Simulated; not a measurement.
# Calculated records

```cif
data_zn20tc
_symmetry_space_group_name_H-M 'P 1'
_symmetry_Int_Tables_number 1
_cell_length_a 2.6648
_cell_length_b 2.6648
_cell_length_c 68.0203
_cell_angle_alpha 90.000
_cell_angle_beta 90.000
_cell_angle_gamma 120.000
_cell_volume 418.31
loop_
_atom_site_label
_atom_site_type_symbol
_atom_site_fract_x
_atom_site_fract_y
_atom_site_fract_z
_atom_site_occupancy
Zn1 Zn 0.33333 0.66667 0.10291 1
Zn2 Zn 0.66667 0.33333 0.13927 1
Zn3 Zn 0.33333 0.66667 0.17563 1
Zn4 Zn 0.66667 0.33333 0.21200 1
Zn5 Zn 0.33333 0.66667 0.24836 1
Zn6 Zn 0.66667 0.33333 0.28472 1
Zn7 Zn 0.33333 0.66667 0.32108 1
Zn8 Zn 0.66667 0.33333 0.35744 1
Zn9 Zn 0.33333 0.66667 0.39381 1
Zn10 Zn 0.66667 0.33333 0.43017 1
Tc11 Tc 0.33333 0.66667 0.50368 1
Zn12 Zn 0.66667 0.33333 0.56983 1
Zn13 Zn 0.33333 0.66667 0.60619 1
Zn14 Zn 0.66667 0.33333 0.64256 1
Zn15 Zn 0.33333 0.66667 0.67892 1
Zn16 Zn 0.66667 0.33333 0.71528 1
Zn17 Zn 0.33333 0.66667 0.75164 1
Zn18 Zn 0.66667 0.33333 0.78800 1
Zn19 Zn 0.33333 0.66667 0.82437 1
Zn20 Zn 0.66667 0.33333 0.86073 1
Zn21 Zn 0.33333 0.66667 0.89709 1
_calc_subject 'Zn(0001) / 5.0 Å / 1 layer Tc(0001) / 4.5 Å / Zn(0001): current against voltage'
_calc_method 'plane-wave DFT, PBE, PAW files; density and current solved under bias between two reservoirs (Landauer), atoms on ideal sites; PAW set dft+soft_1'
_calc_program 'unnamed code'
_calc_settings_of_one_run 'cutoff 500 eV, 8×8×1 k-mesh, Fermi-Dirac occupations, smearing width 0.1 eV, lead face Zn(0001), film Tc(0001), film layers 1, gap left 5 Å, gap right 4.5 Å, PAW set dft+soft 1'
_calc_cost '2 runs, 18 min in all on 4 threads of Arm Neoverse V2, shared host (the runs of this entry)'
_calc_notes 'The program’s warnings: xc potential rough in thin density. On every other k-point the current without the probe differs by up to 47 % (at 0.5 V), so the mesh isn’t converged.'
_calc_conductance_at_0_v_with_the_probe '4.2e13 S/m²'
_calc_current_density_at_0p5_v_with_the_probe '2.08e13 A/m²'
_calc_voltage_drop_at_0p5_v_with_the_probe '0.485 V'
```

[Logs are printed without paths, hosts, clocks, repeated set-up lines and the standing remarks that a program may print on its own settings, such as how far it seeks lower states.]

[Hosts, paths, dates, database ids (printed as entryN), source tags and the programs' standing remarks are cut or masked in the printed files.]
